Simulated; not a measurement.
## 2H-MoSe2 monolayer in a perpendicular field

The cell holds 3 atoms: 2 Se and 1 Mo. Cell: a = 3.307 Å, b = 3.307 Å, c = 21.311 Å, α = 90.0°, β = 90.0°, γ = 120.0°. Vacuum lies along c.

```xyz
3
Lattice="3.3073 0.0000 0.0000 -1.6537 2.8642 0.0000 0.0000 0.0000 21.3112" Properties=species:S:1:pos:R:3
Se    0.0000    1.9095    9.0000
Mo    0.0000    0.0000   10.6556
Se    0.0000    1.9095   12.3112
```

| Quantity | Value |
| --- | --- |
| method | plane-wave DFT, r2SCAN-D4, built-in PAW (and 10 further levels or steps) |
| program | unnamed code |
| settings of one run | cutoff 500 eV, 18×18×1 k-mesh, smearing width 0.05 eV, 1 layers, stack 2H-MoSe2 monolayer |
| cost | 18 runs, 7.6 min in all on 4 threads of AMD EPYC 7R43, shared host (the runs of this entry) |
| notes | The program’s warnings: xc potential rough in thin density. Across the functionals the thickness runs from 5.49 to 5.55 Å; those runs use a coarser k-mesh, so they are to be compared with each other. Semilocal functionals give gaps that are too small, and excitons are not included. Spin-orbit coupling is left out, which matters for the bands of elements this heavy. |
| gap without field | 1.56 eV |
| ionisation energy, upper face | 5.55 eV |
| electron affinity, upper face | 4.00 eV |
| equivalent conductor thickness, atoms held | 5.49 Å |
| equivalent conductor thickness, atoms relaxed | 5.49 Å |
| equivalent conductor thickness, LDA | 5.55 Å |
| equivalent conductor thickness, PBE | 5.55 Å |
| equivalent conductor thickness, r2SCAN | 5.49 Å |
| equivalent conductor thickness, HSE06 | 5.49 Å |

The induced dipole equals that of a perfect conductor 5.49 Å thick, while the outer atoms lie 3.31 Å apart; an out-of-plane ε follows only once a thickness t is chosen, by 1 − 1/ε = 5.49 Å / t. The gap stays within 0.01 eV of 1.56 eV over the fields run, up to 0.5 V/Å in size.

[Logs are printed without paths, hosts, clocks, repeated set-up lines and the standing remarks that a program may print on its own settings, such as how far it seeks lower states.]

[Hosts, paths, dates, database ids (printed as entryN), source tags and the programs' standing remarks are cut or masked in the printed files.]

[Maps of the electrostatic potential energy from the program leave out the sawtooth potential of an applied field or a dipole correction, so their vacuum need not be flat; planar profiles and work functions include it.]
